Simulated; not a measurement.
## Re(0001) with 2 layers of random Re-Mo, 2x2: scattering by chemical disorder

Wanted: resistance against the alloy's length, first Re(0001) with 2 layers of random Re-Mo, 2x2.

Program: an electronic-structure code. Level of theory: plane-wave DFT, PBE, PAW files; ballistic transport by layer matching (Landauer), zero bias; PAW set soft_1. Results are calculated unless marked as measured.

Report form: the programs' logs are mostly left out.

## Step 1: The starting structure

The cell holds 48 atoms: 46 Re and 2 Mo. Its edges and angles: a = 5.522 Å, b = 5.522 Å, c = 26.749 Å, α = 90.0°, β = 90.0°, γ = 120.0°. It derives from Re. Regions: lead, 40 atoms (40 Re); scattering region, 8 atoms (6 Re and 2 Mo). The structure is stacked along c, and the current runs across the ab planes.

## Step 2: With 2 alloy layers

In 2 layers a share of 0.25 of the sites is given to Mo at random. The layers about the cell's end stay perfect and serve as the lead. Energies from -0.05 to 0.05 eV in steps of 0.05 eV are too few for the program's thermal sum, so it prints no conductance; for a metal the transmission near the Fermi level serves, at a fraction of the cost.

input.yaml reads:

```yaml
crystal:
  lattice:
    - [5.5216, 0.0, 0.0]
    - [-2.7608, 4.7818458695, 0.0]
    - [0.0, 0.0, 26.7492]
  atoms:
    - { symbol: Re, position: [0.1666666667, 0.3333333333, 0.0416666667] }
    - { symbol: Re, position: [0.1666666667, 0.8333333333, 0.0416666667] }
    - { symbol: Re, position: [0.6666666667, 0.3333333333, 0.0416666667] }
    - { symbol: Re, position: [0.6666666667, 0.8333333333, 0.0416666667] }
    - { symbol: Re, position: [0.3333333333, 0.1666666667, 0.125] }
    - { symbol: Re, position: [0.3333333333, 0.6666666667, 0.125] }
    - { symbol: Re, position: [0.8333333333, 0.1666666667, 0.125] }
    - { symbol: Re, position: [0.8333333333, 0.6666666667, 0.125] }
[... 36 atom lines left out ...]
    - { symbol: Re, position: [0.3333333333, 0.1666666667, 0.9583333333] }
    - { symbol: Re, position: [0.3333333333, 0.6666666667, 0.9583333333] }
    - { symbol: Re, position: [0.8333333333, 0.1666666667, 0.9583333333] }
    - { symbol: Re, position: [0.8333333333, 0.6666666667, 0.9583333333] }
kpoints:
  mp_grid: { grid: [5, 5, 1] }
hamiltonian:
  xc: pbe
  pseudopotentials: { kind: paw, paw: { folder: soft_1 } }
scf:
  occupations: { method: fermi_dirac, width: 0.1 }
output:
  transmission:
    leads: [[0, 8]]
    kmesh: [10, 10]
    e_range: [-0.05, 0.05]
    de: 0.05
  write_potential: true
  write_density: true
  volumetric_format: npy
```

On the command line:

```console
dft run input.yaml --threads 4 --pin off --max-ram 15360MiB --backend cpu --events-out ev --progress --plain --runs-dir out
```

It took 3.7 min on 4 threads of Intel Xeon Platinum 8375C at 2.90GHz (Ice Lake), shared host; peak memory 6 GiB; 14 min of CPU time.

This step gave:

| Property | Result |
| --- | --- |
| free energy | -509899.1960 eV |
| energy at zero smearing | -509898.5134 eV |
| Fermi energy | 23.96 eV |
| cell area | 26.40 Å² |
| transmission per spin nearest the Fermi level | 4.592 |
| open channels per spin nearest the Fermi level | 5.3 |
| step of the lead's potential | 3.4 meV |

Per spin. Transmission, zone mean against energy, zero at the Fermi level:

```csv
energy (eV),"transmission, zone mean"
-0.0500,4.58
0.0000,4.59
0.0500,4.42
```

Per spin. Table of open channels, zone mean, lead by energy, zero at the Fermi level:

```csv
energy (eV),"open channels, zone mean, lead"
-0.0500,5.32
0.0000,5.3
0.0500,5.14
```

Transmission over k1 and k2. At 0.0000 eV from the Fermi level.

Ten even steps from '_' (1.83) to '@' (9.85):
```
::==::..::==::::::::
::::::____::::::::::
::..__%%@@%%__..::::
::::..@@@@@@@@..::::
::==::%%@@@@@@%%::==
::::::..@@@@@@@@..::
::::::..__%%@@%%__..
::::::::::::____::::
::::::::::==::..::==
::::____::::::____::
```
Columns: k1 (b1) from -0.5 to 0.4; rows upwards: k2 (b2) from -0.5 to 0.4.

Open channels over k1 and k2. At 0.0000 eV from the Fermi level.

Ten even steps from '_' (3.0) to '@' (11.0):
```
..--..__..--........
::............::....
::__..%%%%%%..__::..
......%%@@@@%%......
..--..%%@@%%@@%%..--
........%%@@@@%%....
::..::__..%%%%%%..__
::....::............
..........--..__..--
....____......____..
```
Columns: k1 (b1) from -0.5 to 0.4; rows upwards: k2 (b2) from -0.5 to 0.4.

Over the solved energies the transmission per spin lies between 4.42 and 4.59, out of 5.25 channels of the lead on average (up to 5.32).

## Step 3: With 6 alloy layers

In 6 layers a share of 0.25 of the sites is given to Mo at random. A fresh draw is used; the growth of the resistance with length is what counts.

System of this step: Re(0001) with 6 layers of random Re-Mo, 2x2. The cell holds 64 atoms: 58 Re and 6 Mo. Its edges and angles: a = 5.522 Å, b = 5.522 Å, c = 35.666 Å, α = 90.0°, β = 90.0°, γ = 120.0°. It derives from Re. Regions: lead, 40 atoms (40 Re); scattering region, 24 atoms (18 Re and 6 Mo). The structure is stacked along c, and the current runs across the ab planes.

input.yaml reads:

```yaml
crystal:
  lattice:
    - [5.5216, 0.0, 0.0]
    - [-2.7608, 4.7818458695, 0.0]
    - [0.0, 0.0, 35.6656]
  atoms:
    - { symbol: Re, position: [0.1666666667, 0.3333333333, 0.03125] }
    - { symbol: Re, position: [0.1666666667, 0.8333333333, 0.03125] }
    - { symbol: Re, position: [0.6666666667, 0.3333333333, 0.03125] }
    - { symbol: Re, position: [0.6666666667, 0.8333333333, 0.03125] }
    - { symbol: Re, position: [0.3333333333, 0.1666666667, 0.09375] }
    - { symbol: Re, position: [0.3333333333, 0.6666666667, 0.09375] }
    - { symbol: Re, position: [0.8333333333, 0.1666666667, 0.09375] }
    - { symbol: Re, position: [0.8333333333, 0.6666666667, 0.09375] }
[... 52 atom lines left out ...]
    - { symbol: Re, position: [0.3333333333, 0.1666666667, 0.96875] }
    - { symbol: Re, position: [0.3333333333, 0.6666666667, 0.96875] }
    - { symbol: Re, position: [0.8333333333, 0.1666666667, 0.96875] }
    - { symbol: Re, position: [0.8333333333, 0.6666666667, 0.96875] }
kpoints:
  mp_grid: { grid: [5, 5, 1] }
hamiltonian:
  xc: pbe
  pseudopotentials: { kind: paw, paw: { folder: soft_1 } }
scf:
  occupations: { method: fermi_dirac, width: 0.1 }
output:
  transmission:
    leads: [[0, 8]]
    kmesh: [10, 10]
    e_range: [-0.05, 0.05]
    de: 0.05
  write_potential: true
  write_density: true
  volumetric_format: npy
```

It took 6.1 min on 4 threads; peak memory 9.3 GiB; 22 min of CPU time.

Numbers from this step:

```yaml
free_energy: -660153.0641 eV
energy_at_zero_smearing: -660152.1623 eV
fermi_energy: 23.86 eV
transmission_per_spin_nearest_the_fermi_level: 4.002
open_channels_per_spin_nearest_the_fermi_level: 5.38
step_of_the_lead_s_potential: 2.1 meV
```

Per spin. The transmission, zone mean by energy, zero at the Fermi level:

```csv
energy (eV),"transmission, zone mean"
-0.0500,3.82
0.0000,4.00
0.0500,4.01
```

Over the solved energies the transmission per spin lies between 3.82 and 4.01, out of 5.24 channels of the lead on average (up to 5.38).

## Step 4: With 10 alloy layers

In 10 layers a share of 0.25 of the sites is given to Mo at random. A fresh draw is used; the growth of the resistance with length is what counts.

System of this step: Re(0001) with 10 layers of random Re-Mo, 2x2. The cell holds 80 atoms: 70 Re and 10 Mo. Its edges and angles: a = 5.522 Å, b = 5.522 Å, c = 44.582 Å, α = 90.0°, β = 90.0°, γ = 120.0°. It derives from Re. Regions: lead, 40 atoms (40 Re); scattering region, 40 atoms (30 Re and 10 Mo). The structure is stacked along c, and the current runs across the ab planes.

input.yaml reads:

```yaml
crystal:
  lattice:
    - [5.5216, 0.0, 0.0]
    - [-2.7608, 4.7818458695, 0.0]
    - [0.0, 0.0, 44.582]
  atoms:
    - { symbol: Re, position: [0.1666666667, 0.3333333333, 0.025] }
    - { symbol: Re, position: [0.1666666667, 0.8333333333, 0.025] }
    - { symbol: Re, position: [0.6666666667, 0.3333333333, 0.025] }
    - { symbol: Re, position: [0.6666666667, 0.8333333333, 0.025] }
    - { symbol: Re, position: [0.3333333333, 0.1666666667, 0.075] }
    - { symbol: Re, position: [0.3333333333, 0.6666666667, 0.075] }
    - { symbol: Re, position: [0.8333333333, 0.1666666667, 0.075] }
    - { symbol: Re, position: [0.8333333333, 0.6666666667, 0.075] }
[... 68 atom lines left out ...]
    - { symbol: Re, position: [0.3333333333, 0.1666666667, 0.975] }
    - { symbol: Re, position: [0.3333333333, 0.6666666667, 0.975] }
    - { symbol: Re, position: [0.8333333333, 0.1666666667, 0.975] }
    - { symbol: Re, position: [0.8333333333, 0.6666666667, 0.975] }
kpoints:
  mp_grid: { grid: [5, 5, 1] }
hamiltonian:
  xc: pbe
  pseudopotentials: { kind: paw, paw: { folder: soft_1 } }
scf:
  occupations: { method: fermi_dirac, width: 0.1 }
output:
  transmission:
    leads: [[0, 8]]
    kmesh: [10, 10]
    e_range: [-0.05, 0.05]
    de: 0.05
  write_potential: true
  write_density: true
  volumetric_format: npy
```

Wall time 15 min (4 threads); peak memory 8.6 GiB.

Numbers from this step:

| Item | Value |
| --- | --- |
| free energy | -810406.8756 eV |
| energy at zero smearing | -810405.6667 eV |
| Fermi energy | 23.79 eV |
| transmission per spin nearest the Fermi level | 3.904 |
| step of the lead's potential | 3.5 meV |

Per spin. The transmission, zone mean by energy, zero at the Fermi level:

```csv
energy (eV),"transmission, zone mean"
-0.0500,3.78
0.0000,3.90
0.0500,3.74
```

Over the solved energies the transmission per spin lies between 3.74 and 3.90, out of 5.25 channels of the lead on average (up to 5.38).

## Step 5: Resistance against length

This step: plane-wave DFT, PBE, PAW files; ballistic transport by layer matching (Landauer), zero bias; residual resistivity from the slope of the area resistance, atoms on the host's lattice; PAW set soft_1.

This step gave:

```yaml
resistivity: 7.927 µΩ cm
intercept: 0.08118 fΩ m²
scatter_about_the_fit: 0.01868 fΩ m²
```

Resistance, by row:

```csv
run,length (Å),T,channels N,RA (fΩ m²)
n2,4.458,4.532,5.253,0.1033
n6,13.37,3.944,5.24,0.2136
n10,22.29,3.811,5.247,0.2447
```

Area resistance against length of the alloy:

```csv
length of the alloy (Å),area resistance (fΩ m²)
4.46,0.103
13.37,0.214
22.29,0.245
```

The area resistance goes from 0.10 to 0.24 fΩ m² between 4.5 and 22.3 Å, a slope of 7.9 µΩ cm.

By hand from the end points: (0.2447 − 0.1033) fΩ m² / (22.29 − 4.46) Å = 7.9 µΩ cm, since 1 fΩ m² per Å is 1000 µΩ cm.

## Step 6: Results

| Property | Result |
| --- | --- |
| resistivity from the slope | 7.93 µΩ cm |
| area resistance over 4.46 Å | 0.103 fΩ m² |
| area resistance over 13.4 Å | 0.214 fΩ m² |
| area resistance over 22.3 Å | 0.245 fΩ m² |

The slope gives 7.9 µΩ cm. The points scatter by 0.019 fΩ m² about the line, with one random draw a length in a 2x2 cell, so the slope is a rough value. Read with a model of isotropic scattering on a spherical Fermi surface and the lead's 1.5×10¹⁵ S/m², this slope means a mean free path near 69 Å; over these lengths the model's slope is 1.13 times its bulk resistivity, which would be 7.0 µΩ cm. The draw over the shortest length came out nearly ordered, with 8 symmetry operations, so that point is a poor sample of a random alloy. The atoms sit on the host's lattice, so scattering by size misfit is left out. Spin-orbit coupling is left out, which matters for Re.

[Logs are printed without paths, hosts, clocks, repeated set-up lines and the standing remarks that a program may print on its own settings, such as how far it seeks lower states.]

[Hosts, paths, dates, database ids (printed as entryN), source tags and the programs' standing remarks are cut or masked in the printed files.]
